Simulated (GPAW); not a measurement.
Records of electronic-structure calculations. Some values are withheld and marked by numbers in brackets.

```
! title: Screening of a field by alpha-Ga2Se3 ferroelectric layer monolayer
! method: GPAW, PAW setups; slab in vacuum (and 2 further levels or steps)
! program: GPAW 26.7.0
! settings of one run: mode pw, cutoff 400 eV, PBE, k mesh (9, 9), fermi-dirac smearing, smearing width 0.05 eV, nbands 200, dipole on, probe 4.8 Å, vac 7 Å
! cost: 10 runs, 15 min in all on 1 thread of Intel Xeon Platinum 8375C at 2.90GHz (Ice Lake), shared host (the runs of this entry)
! notes: The levels nearest the Fermi level on the mesh lie 0.941 eV apart, so the slab is gapped there: the smearing puts the Fermi level inside the gap, and from either face the ionisation energy is the work function plus 0.53 eV. Both are Kohn-Sham levels on the mesh, and semilocal gaps are too small, so the affinity tends to come out too large and the ionisation energy too small. The relaxation of atoms and cell ran in a fully periodic cell without the dipole layer, so the atoms of this polar layer felt a small spurious field. The layer’s cell and atoms come from the relaxation; spin-orbit coupling and temperature are left out.
! work function, upper and lower face (Fermi level placed in the gap by the smearing): 5.571 and 4.427 eV
! ionisation energy from the upper face (highest filled level on the mesh): 6.10 eV
! electron affinity from the upper face (lowest empty Kohn-Sham level on the mesh): 5.16 eV
! dipole along the normal: -0.0808 e Å
! induced dipole per field: [1]
! out-of-plane polarisability per area, α/(ε0 A): 8.24 Å
CELL_PARAMETERS angstrom
3.84247 0.00000 0.00000
-1.92124 3.32768 0.00000
0.00000 0.00000 20.37300
ATOMIC_POSITIONS crystal
Se 0.00000 0.00000 0.34359
Ga 0.33333 0.66667 0.40018
Se 0.33333 0.66667 0.51668
Ga 0.66667 0.33333 0.59483
Se 0.00000 0.00000 0.65641
```

Fill in the bracketed values.

[1] induced dipole per field (alpha-Ga2Se3 ferroelectric layer monolayer): 0.582 e Å per V/Å. The field induces 0.582 e Å per V/Å, a polarisable thickness α/(ε0 A) of 8.24 Å beside 6.37 Å between the outermost nuclei. A perfect conductor would give the distance between its two image planes; a dielectric of thickness t gives t(1 - 1/ε).

[Logs are printed without paths, hosts, clocks, repeated set-up lines and the standing remarks that a program may print on its own settings, such as how far it seeks lower states.]

[Hosts, paths, dates, database ids (printed as entryN), source tags and the programs' standing remarks are cut or masked in the printed files.]
